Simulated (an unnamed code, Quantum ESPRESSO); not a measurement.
# Charging Pb(111), 5 layers, part 2 of 6

How does the Fermi level of Pb(111), 5 layers move as charge is added against a counter-electrode?

Quantum ESPRESSO 7.5; plane-wave DFT, PBEsol, GBRV ultrasoft pseudopotentials; geometry by the unnamed code with PAW datasets.

So far. Step 2 (Relaxation with the unnamed code): The relaxation lowers the energy by 3 meV an atom. Held were the atoms numbered 1, 2 and 3; the forces quoted are those on the free ones.

## Step 3: Ground state: charge -0.0318 e

ESM with bc3 puts vacuum below and a metal electrode at the cell's upper end, z = c/2, which holds the counter charge and sets the zero of potential. tot_charge counts missing electrons, so a negative value adds electrons. The energies and forces that the log prints for charged cells are not used here.

Level of this step: plane-wave DFT, PBEsol, GBRV ultrasoft pseudopotentials (Quantum ESPRESSO 7.5).

The input, q0.in:

```
&control
  prefix = 'q0'
  outdir = './out'
  pseudo_dir = './pseudo'
  calculation = 'scf'
  tprnfor = .true.
/
&system
  ibrav = 0
  nat = 5
  ntyp = 1
  ecutwfc = 40
  ecutrho = 200
  occupations = 'smearing'
  smearing = 'mv'
  degauss = 0.02
  assume_isolated = 'esm'
  esm_bc = 'bc3'
  tot_charge = -0.0318
/
&electrons
  conv_thr = 1e-08
  mixing_beta = 0.4
  electron_maxstep = 120
  mixing_mode = 'local-TF'
/
ATOMIC_SPECIES
  Pb  207.2000  pb_pbesol_v1.uspp.F.UPF
CELL_PARAMETERS angstrom
  3.50017856689006 0.00000000002887 0.00000000000000
  1.75008928342003 3.03124355672304 0.00000000000000
  0.00000000000000 0.00000000000000 26.43153533000000
ATOMIC_POSITIONS crystal
  Pb  0.666666666667 0.666666666667 -0.200258185004
  Pb  0.000000000000 0.000000000000 -0.092134165904
  Pb  0.333333333333 0.333333333333 0.015989853296
  Pb  0.666666666667 0.666666666667 0.130911164946
  Pb  0.000000000000 -0.000000000000 0.238091779894
K_POINTS automatic
  12 12 1 0 0 0
```

Run with:

```console
> OMP_NUM_THREADS=1 mpirun -n 4 pw.x -nk 4 -in q0.in > q0.out
```

The log of the run:

```text
Program PWSCF v.7.5 starts
[citation notice left out]

     Parallel version (MPI & OpenMP), running on       4 processor cores
     Number of MPI processes:                 4
     Threads/MPI process:                     1

     MPI processes distributed on     1 nodes
[...]
Current dimensions of program PWSCF are:
     Max number of different atomic species (ntypx) = 10
     Max number of k-points (npk) =  40000
     Max angular momentum in pseudopotentials (lmaxx) =  4
     Message from routine setup:
     using ibrav=0 with symmetry is DISCOURAGED, use correct ibrav instead

     K-points division:     npool     =       4
     Subspace diagonalization in iterative solution of the eigenvalue problem:
     a serial algorithm will be used

     G-vector sticks info
     --------------------
     sticks:   dense  smooth     PW     G-vecs:    dense   smooth      PW
     Sum         595     475    151                90351    64515   11291

     Using Slab Decomposition

     bravais-lattice index     =            0
     lattice parameter (alat)  =       6.6144  a.u.
     unit-cell volume          =    1892.4745 (a.u.)^3
     number of atoms/cell      =            5
     number of atomic types    =            1
     number of electrons       =        70.03
     number of Kohn-Sham states=           42
     kinetic-energy cutoff     =      40.0000  Ry
     charge density cutoff     =     200.0000  Ry
     scf convergence threshold =      1.0E-08
     mixing beta               =       0.4000
     number of iterations used =            8  local-TF  mixing
     Exchange-correlation= SLA  PW   PSX  PSC
                           (   1   4  10   8   0   0   0)

     Effective Screening Medium Method
     =================================
     Boundary Conditions: Vacuum-Slab-Metal
     total charge in unit cell        =  -0.0318
     grid points for fit at edges     =        4

     celldm(1)=   6.614379  celldm(2)=   0.000000  celldm(3)=   0.000000
     celldm(4)=   0.000000  celldm(5)=   0.000000  celldm(6)=   0.000000

     crystal axes: (cart. coord. in units of alat)
               a(1) = (   1.000000   0.000000   0.000000 )
               a(2) = (   0.500000   0.866025   0.000000 )
               a(3) = (   0.000000   0.000000   7.551482 )

     reciprocal axes: (cart. coord. in units 2 pi/alat)
               b(1) = (  1.000000 -0.577350  0.000000 )
               b(2) = ( -0.000000  1.154701  0.000000 )
               b(3) = (  0.000000  0.000000  0.132424 )

     PseudoPot. # 1 for Pb read from file:
     ./pseudo/pb_pbesol_v1.uspp.F.UPF
     Pseudo is Ultrasoft + core correction, Zval = 14.0
     Generated by new atomic code, or converted to UPF format
     Using radial grid of  899 points,  6 beta functions with:
                l(1) =   0
                l(2) =   0
                l(3) =   1
                l(4) =   1
                l(5) =   2
                l(6) =   2
     Q(r) pseudized with  6 coefficients,  rinner =    1.000   1.000   1.000
                                                       1.000   1.000

     atomic species   valence    mass     pseudopotential
     Pb               14.00   207.20000     Pb( 1.00)

      6 Sym. Ops. (no inversion) found

   Cartesian axes

     site n.     atom                  positions (alat units)
         1        Pb     tau(   1) = (   1.0000000   0.5773503  -1.5122461  )
         2        Pb     tau(   2) = (   0.0000000   0.0000000  -0.6957495  )
         3        Pb     tau(   3) = (   0.5000000   0.2886751   0.1207471  )
         4        Pb     tau(   4) = (   1.0000000   0.5773503   0.9885733  )
         5        Pb     tau(   5) = (   0.0000000   0.0000000   1.7979458  )

     number of k points=    19  Marzari-Vanderbilt smearing, width (Ry)=  0.0200
                       cart. coord. in units 2pi/alat
        k(    1) = (   0.0000000   0.0000000   0.0000000), wk =   0.0138889
        k(    2) = (  -0.0000000   0.0962250   0.0000000), wk =   0.0833333
        k(    3) = (  -0.0000000   0.1924501   0.0000000), wk =   0.0833333
        k(    4) = (  -0.0000000   0.2886751   0.0000000), wk =   0.0833333
        k(    5) = (  -0.0000000   0.3849002   0.0000000), wk =   0.0833333
        k(    6) = (  -0.0000000   0.4811252   0.0000000), wk =   0.0833333
        k(    7) = (   0.0000000  -0.5773503   0.0000000), wk =   0.0416667
        k(    8) = (   0.0833333   0.1443376   0.0000000), wk =   0.0833333
        k(    9) = (   0.0833333   0.2405626   0.0000000), wk =   0.1666667
        k(   10) = (   0.0833333   0.3367877   0.0000000), wk =   0.1666667
[...]
k(   19) = (   0.3333333  -0.5773503   0.0000000), wk =   0.0277778

     Dense  grid:    90351 G-vectors     FFT dimensions: (  30,  30, 225)

     Smooth grid:    64515 G-vectors     FFT dimensions: (  27,  27, 216)

     Check: negative core charge=   -0.000007

     Initial potential from superposition of free atoms

     starting charge      69.9894, renormalised to      70.0318

     negative rho (up, down):  8.914E-02 0.000E+00
     Starting wfcs are   45 randomized atomic wfcs

     Self-consistent Calculation

     iteration #  1     ecut=    40.00 Ry     beta= 0.40
     Davidson diagonalization with overlap
     ethr =  1.00E-02,  avg # of iterations =  1.0

     negative rho (up, down):  9.190E-02 0.000E+00

     total energy              =    -819.33490289 Ry
     estimated scf accuracy    <       5.79766786 Ry

     iteration #  2     ecut=    40.00 Ry     beta= 0.40
[...]
negative rho (up, down):  1.009E-01 0.000E+00

[...]
total energy              =    -819.22157624 Ry
     estimated scf accuracy    <       2.40903422 Ry

     iteration #  3     ecut=    40.00 Ry     beta= 0.40
[...]
negative rho (up, down):  9.830E-02 0.000E+00

[...]
total energy              =    -819.30494357 Ry
     estimated scf accuracy    <       0.00946733 Ry

     iteration #  4     ecut=    40.00 Ry     beta= 0.40
[...]
c_bands:  3 eigenvalues not converged
     c_bands:  3 eigenvalues not converged
     c_bands:  5 eigenvalues not converged
     c_bands:  3 eigenvalues not converged
     c_bands:  2 eigenvalues not converged
[...]
c_bands:  1 eigenvalues not converged
[...]
negative rho (up, down):  8.899E-02 0.000E+00

[...]
total energy              =    -819.42666341 Ry
     estimated scf accuracy    <       0.00352009 Ry

     iteration # 12     ecut=    40.00 Ry     beta= 0.40
[...]
negative rho (up, down):  8.887E-02 0.000E+00

[...]
total energy              =    -819.42880710 Ry
     estimated scf accuracy    <       0.00346078 Ry

     iteration # 13     ecut=    40.00 Ry     beta= 0.40
[...]
negative rho (up, down):  8.843E-02 0.000E+00

[...]
total energy              =    -819.42895739 Ry
     estimated scf accuracy    <       0.00261441 Ry

     iteration # 14     ecut=    40.00 Ry     beta= 0.40
[...]
negative rho (up, down):  8.872E-02 0.000E+00

[...]
total energy              =    -819.42535843 Ry
     estimated scf accuracy    <       0.00017092 Ry

[...]
iteration # 23     ecut=    40.00 Ry     beta= 0.40
[...]
c_bands:  1 eigenvalues not converged
[...]
negative rho (up, down):  9.081E-02 0.000E+00

[...]
total energy              =    -819.41267062 Ry
     estimated scf accuracy    <       0.00000984 Ry

     iteration # 24     ecut=    40.00 Ry     beta= 0.40
[...]
c_bands:  1 eigenvalues not converged
[...]
negative rho (up, down):  9.086E-02 0.000E+00

[...]
total energy              =    -819.41294362 Ry
     estimated scf accuracy    <       0.00000058 Ry

     iteration # 25     ecut=    40.00 Ry     beta= 0.40
[...]
c_bands:  2 eigenvalues not converged
     c_bands:  1 eigenvalues not converged
     c_bands:  1 eigenvalues not converged
[...]
negative rho (up, down):  9.084E-02 0.000E+00

[...]
total energy              =    -819.41300278 Ry
     estimated scf accuracy    <       0.00000085 Ry

     iteration # 26     ecut=    40.00 Ry     beta= 0.40
[...]
negative rho (up, down):  9.094E-02 0.000E+00

[...]
total energy              =    -819.41285488 Ry
     estimated scf accuracy    <       0.00000030 Ry

     iteration # 27     ecut=    40.00 Ry     beta= 0.40
[...]
negative rho (up, down):  9.094E-02 0.000E+00

[...]
total energy              =    -819.41239128 Ry
     estimated scf accuracy    <       0.00000015 Ry

     iteration # 28     ecut=    40.00 Ry     beta= 0.40
[...]
c_bands:  1 eigenvalues not converged
[...]
negative rho (up, down):  9.095E-02 0.000E+00

[...]
total energy              =    -819.41211599 Ry
     estimated scf accuracy    <       0.00000004 Ry

     iteration # 29     ecut=    40.00 Ry     beta= 0.40
[...]
c_bands:  1 eigenvalues not converged
     c_bands:  2 eigenvalues not converged
[...]
negative rho (up, down):  9.096E-02 0.000E+00

[...]
total energy              =    -819.41214238 Ry
     estimated scf accuracy    <       0.00000003 Ry

     iteration # 30     ecut=    40.00 Ry     beta= 0.40
[...]
negative rho (up, down):  9.096E-02 0.000E+00

[...]
End of self-consistent calculation

          k = 0.0000 0.0000 0.0000 (  8153 PWs)   bands (ev):

   -18.2235 -18.2201 -18.2152 -18.1824 -18.1824 -18.1634 -18.1634 -18.1632
   -18.1567 -18.1567 -18.1433 -18.1433 -18.1356 -18.1205 -18.1205 -18.0410
   -18.0410 -18.0317 -18.0317 -18.0277 -18.0277 -17.9425 -17.9425 -17.9059
   -17.9059 -12.6819 -12.3100 -11.5691 -10.5752  -9.8018  -4.7949  -3.4243
    -1.4750   0.4171   1.1463   2.0328   3.3310   3.4800   4.6095   4.6097
     4.8946   4.8957

          k =-0.0000 0.0962 0.0000 (  8153 PWs)   bands (ev):

   -18.2153 -18.2138 -18.2106 -18.1849 -18.1715 -18.1671 -18.1623 -18.1521
   -18.1480 -18.1416 -18.1412 -18.1302 -18.1281 -18.1171 -18.1086 -18.0509
   -18.0454 -18.0407 -18.0354 -18.0258 -18.0214 -17.9508 -17.9423 -17.9163
   -17.9055 -12.5637 -12.1923 -11.4547 -10.4686  -9.7049  -4.6620  -3.3065
    -1.3825   0.5013   1.2357   2.1245   3.2639   3.3565   3.5009   3.6709
     4.1305   4.2159

          k =-0.0000 0.1925 0.0000 (  8133 PWs)   bands (ev):

   -18.2261 -18.2158 -18.2101 -18.1742 -18.1621 -18.1574 -18.1528 -18.1368
   -18.1298 -18.1209 -18.1095 -18.1030 -18.1019 -18.0953 -18.0832 -18.0717
   -18.0503 -18.0494 -18.0308 -18.0171 -18.0047 -17.9704 -17.9421 -17.9410
   -17.9043 -12.2090 -11.8402 -11.1137 -10.1518  -9.4184  -4.2724  -2.9692
    -1.1579   0.5610   1.1169   1.3050   1.7419   1.9260   2.5050   2.8043
     3.2364   3.2713

          k =-0.0000 0.2887 0.0000 (  8088 PWs)   bands (ev):

   -18.2561 -18.2384 -18.2268 -18.1785 -18.1686 -18.1535 -18.1381 -18.1288
   -18.1193 -18.1148 -18.1039 -18.0903 -18.0903 -18.0551 -18.0516 -18.0391
   -18.0330 -18.0213 -17.9934 -17.9892 -17.9785 -17.9626 -17.9577 -17.9417
   -17.9027 -11.6223 -11.2599 -10.5567  -9.6416  -8.9651  -3.6657  -2.5135
    -1.5102  -0.9185  -0.4756  -0.0636   0.7238   1.0601   1.6861   2.2085
     2.3896   2.8087

          k =-0.0000 0.3849 0.0000 (  8056 PWs)   bands (ev):

   -18.2864 -18.2634 -18.2467 -18.1965 -18.1897 -18.1749 -18.1546 -18.1420
   -18.1288 -18.1234 -18.1071 -18.0969 -18.0590 -18.0557 -17.9972 -17.9950
   -17.9817 -17.9732 -17.9700 -17.9507 -17.9454 -17.9327 -17.9268 -17.9130
   -17.8944 -10.8249 -10.4788  -9.8243  -9.0019  -8.4322  -3.2845  -3.1156
    -2.7610  -2.1946  -1.8212  -0.8924  -0.8096   0.5910   1.7201   1.8800
     2.1475   2.9289

          k =-0.0000 0.4811 0.0000 (  8076 PWs)   bands (ev):

   -18.3083 -18.2815 -18.2610 -18.2216 -18.2034 -18.1893 -18.1764 -18.1541
   -18.1473 -18.1327 -18.1213 -18.1040 -18.0594 -18.0252 -17.9830 -17.9611
   -17.9456 -17.9389 -17.9297 -17.9296 -17.9230 -17.9053 -17.8894 -17.8882
   -17.8587  -9.8936  -9.5962  -9.0717  -8.4621  -8.0792  -4.5601  -4.0555
    -3.7877  -3.2150  -2.5694  -1.4381  -0.2885   0.6746   1.2953   1.5120
     1.7277   2.5184

[...]
the Fermi energy is    -1.1312 ev

!    total energy              =    -819.41196176 Ry
     estimated scf accuracy    <          4.0E-09 Ry
     smearing contrib. (-TS)   =      -0.00104234 Ry
     internal energy E=F+TS    =    -819.41091942 Ry

     The total energy is F=E-TS. E is the sum of the following terms:
     one-electron contribution =  -63684.56823349 Ry
     hartree contribution      =   31864.21467072 Ry
     xc contribution           =    -315.13074204 Ry
     ewald contribution        =   31316.07338540 Ry

     convergence has been achieved in  30 iterations

     negative rho (up, down):  9.096E-02 0.000E+00

     Forces acting on atoms (cartesian axes, Ry/au):

     atom    1 type  1   force =     0.00000000    0.00000000    0.00825775
     atom    2 type  1   force =     0.00000000    0.00000000   -0.00700026
     atom    3 type  1   force =     0.00000000    0.00000000    0.00529234
     atom    4 type  1   force =    -0.00000000   -0.00000000    0.00092744
     atom    5 type  1   force =     0.00000000    0.00000000   -0.00711242

     Total force =     0.014023     Total SCF correction =     0.000271

[...]
=------------------------------------------------------------------------------=
   JOB DONE.
=------------------------------------------------------------------------------=
[...]
```

Hardware: 4 MPI ranks of Arm Neoverse V2, shared host.

Numbers from this step:

```
Fermi energy                                                   : -1.131 eV
vacuum line at the lower end of the cell, over the Fermi level : 3.826 eV
slope of the potential above                                   : -0.5414 eV/Å
vacuum line at the upper end of the cell, over the Fermi level : 1.131 eV
```

The potential energy, planar mean oscillates, so the rows of the table below give means over windows of 2.94 Å about each position, cut where the curve ends. Its maxima inside the range that stand out by 2 % of the span (Å: eV): -3.9: 1.35, -1.1: 1.27, 2.0: 1.85, 4.8: 1.22, 8.6: 3.34. Its minima: -5.3: -16.1, -2.5: -16.1, 0.5: -16.1, 3.4: -16.1, 6.3: -16.0.

Electrostatic potential energy of an electron; zero at the Fermi level. Potential energy, planar mean against z; means over each step:

z (Å), potential energy, planar mean (eV) and a bar from the least value:
```
   -11.69        3.8 ##############################
    -8.75        3.8 ##############################
    -5.81       -5.7 ##
    -2.87       -6.3 
     0.07       -6.3 
     3.01       -6.1 #
     5.95       -6.3 
     8.89        2.9 ###########################
    11.83        1.9 ########################
```

Routines nest. By routine:

```tsv
routine	calls
PWSCF	1
electrons	1
c_bands	30
cegterg	161
h_psi	1638
fftw	53970
vloc_psi	1638
sum_band	30
mix_rho	30
calbec	1808
ffts	3624
add_vuspsi	1638
s_psi	1638
h_psi:calbec	1638
```

The run needed 30 iterations to bring the estimated error under 1e-08 Ry.

Inside the slab this potential holds the local part of the pseudopotentials, which can be repulsive at the nuclei; only its value in the vacuum has a meaning of its own.

Gauss's law asks for a slope of 180.95 q/A = -0.542 eV/Å in the gap; the run gives -0.541.

## Step 4: Self-consistent run: charge -0.0159 e

The charge is stepped; where the run before has converged, its density is the start.

q1.in, as its differences from the input of step 3:

```diff
@@ -1,3 +1,3 @@
 &control
-  prefix = 'q0'
+  prefix = 'q1'
   outdir = './out'
@@ -18,3 +18,3 @@
   esm_bc = 'bc3'
-  tot_charge = -0.0318
+  tot_charge = -0.0159
 /
@@ -25,2 +25,3 @@
   mixing_mode = 'local-TF'
+  startingpot = 'file'
 /
```

Run with:

```console
> cp -r out/q0.save out/q1.save
> OMP_NUM_THREADS=1 mpirun -n 4 pw.x -nk 4 -in q1.in > q1.out
```

The log of the run:

```text
[banner, memory and clock lines left out]
Program PWSCF v.7.5 starts
[...]
Message from routine setup:
[...]
number of electrons       =        70.02
     number of Kohn-Sham states=           42
     kinetic-energy cutoff     =      40.0000  Ry
     charge density cutoff     =     200.0000  Ry
[...]
number of k points=    19  Marzari-Vanderbilt smearing, width (Ry)=  0.0200
[...]
Dense  grid:    90351 G-vectors     FFT dimensions: (  30,  30, 225)
[...]
The initial density is read from file :
[...]
negative rho (up, down):  9.094E-02 0.000E+00
     Starting wfcs are   45 randomized atomic wfcs
[...]
negative rho (up, down):  9.050E-02 0.000E+00
[...]
estimated scf accuracy    <       1.37818914 Ry
[...]
negative rho (up, down):  9.001E-02 0.000E+00
[...]
estimated scf accuracy    <       0.59913480 Ry
[...]
negative rho (up, down):  8.874E-02 0.000E+00
[...]
estimated scf accuracy    <       0.01797999 Ry
[...]
negative rho (up, down):  8.833E-02 0.000E+00
[...]
estimated scf accuracy    <       0.01383515 Ry
[...]
negative rho (up, down):  8.834E-02 0.000E+00
[...]
estimated scf accuracy    <       0.00151919 Ry
[...]
negative rho (up, down):  8.836E-02 0.000E+00
[...]
estimated scf accuracy    <       0.00168986 Ry
[...]
negative rho (up, down):  8.840E-02 0.000E+00
[...]
estimated scf accuracy    <       0.00178632 Ry
[...]
negative rho (up, down):  9.000E-02 0.000E+00
[...]
estimated scf accuracy    <       0.00164837 Ry
[...]
negative rho (up, down):  8.987E-02 0.000E+00
[...]
estimated scf accuracy    <       0.01708912 Ry
[...]
negative rho (up, down):  8.956E-02 0.000E+00
[...]
estimated scf accuracy    <       0.01635137 Ry
[...]
negative rho (up, down):  8.993E-02 0.000E+00
[...]
estimated scf accuracy    <       0.00958024 Ry
[...]
negative rho (up, down):  9.036E-02 0.000E+00
[...]
estimated scf accuracy    <       0.00710506 Ry
[...]
negative rho (up, down):  9.115E-02 0.000E+00
[...]
estimated scf accuracy    <       0.00753422 Ry
[...]
negative rho (up, down):  8.884E-02 0.000E+00
[...]
estimated scf accuracy    <       0.01108422 Ry
[...]
negative rho (up, down):  8.862E-02 0.000E+00
[...]
estimated scf accuracy    <       0.00487587 Ry
[...]
negative rho (up, down):  8.836E-02 0.000E+00
[...]
estimated scf accuracy    <       0.00270402 Ry
[...]
negative rho (up, down):  8.920E-02 0.000E+00
[...]
estimated scf accuracy    <       0.00009016 Ry
[...]
negative rho (up, down):  8.948E-02 0.000E+00
[...]
estimated scf accuracy    <       0.00021255 Ry
[...]
negative rho (up, down):  9.012E-02 0.000E+00
[...]
estimated scf accuracy    <       0.00003963 Ry
[...]
negative rho (up, down):  9.077E-02 0.000E+00
[...]
estimated scf accuracy    <       0.00004173 Ry
[...]
negative rho (up, down):  9.095E-02 0.000E+00
[...]
estimated scf accuracy    <       0.00000270 Ry
[...]
negative rho (up, down):  9.093E-02 0.000E+00
[...]
estimated scf accuracy    <       0.00001258 Ry
[...]
negative rho (up, down):  9.104E-02 0.000E+00
[...]
estimated scf accuracy    <       0.00000352 Ry
[...]
negative rho (up, down):  9.109E-02 0.000E+00
[...]
estimated scf accuracy    <       0.00000183 Ry
[...]
negative rho (up, down):  9.110E-02 0.000E+00
[...]
estimated scf accuracy    <       0.00000039 Ry
[...]
negative rho (up, down):  9.110E-02 0.000E+00
[...]
estimated scf accuracy    <       0.00000007 Ry
[...]
negative rho (up, down):  9.113E-02 0.000E+00
[...]
estimated scf accuracy    <       0.00000006 Ry
[...]
negative rho (up, down):  9.113E-02 0.000E+00
[...]
the Fermi energy is    -2.4463 ev
!    total energy              =    -819.40911878 Ry
     estimated scf accuracy    <          8.6E-09 Ry
     smearing contrib. (-TS)   =      -0.00108515 Ry
     internal energy E=F+TS    =    -819.40803362 Ry
[...]
one-electron contribution =  -63677.78118847 Ry
     hartree contribution      =   31857.42529409 Ry
     xc contribution           =    -315.12552464 Ry
     ewald contribution        =   31316.07338540 Ry
     convergence has been achieved in  28 iterations
     negative rho (up, down):  9.113E-02 0.000E+00
[...]
Total force =     0.014438     Total SCF correction =     0.000604
[...]
```

Hardware: 4 MPI ranks.

This step gave:

| Item | Value |
| --- | --- |
| Fermi energy | -2.446 eV |
| vacuum line at the lower end of the cell, over the Fermi level | 3.809 eV |
| slope of the potential above | -0.2707 eV/Å |
| vacuum line at the upper end of the cell, over the Fermi level | 2.446 eV |

The electrode's potential over the Fermi level goes from 1.131 to 2.446 eV, the far face's from 3.826 to 3.809 eV.

(Part 2 of 6 ends here.)

[Logs are printed without paths, hosts, clocks, repeated set-up lines and the standing remarks that a program may print on its own settings, such as how far it seeks lower states.]

[Hosts, paths, dates, database ids (printed as entryN), source tags and the programs' standing remarks are cut or masked in the printed files.]

[Maps of the electrostatic potential energy from the unnamed code leave out the sawtooth potential of an applied field or a dipole correction, so their vacuum need not be flat; planar profiles and work functions include it.]
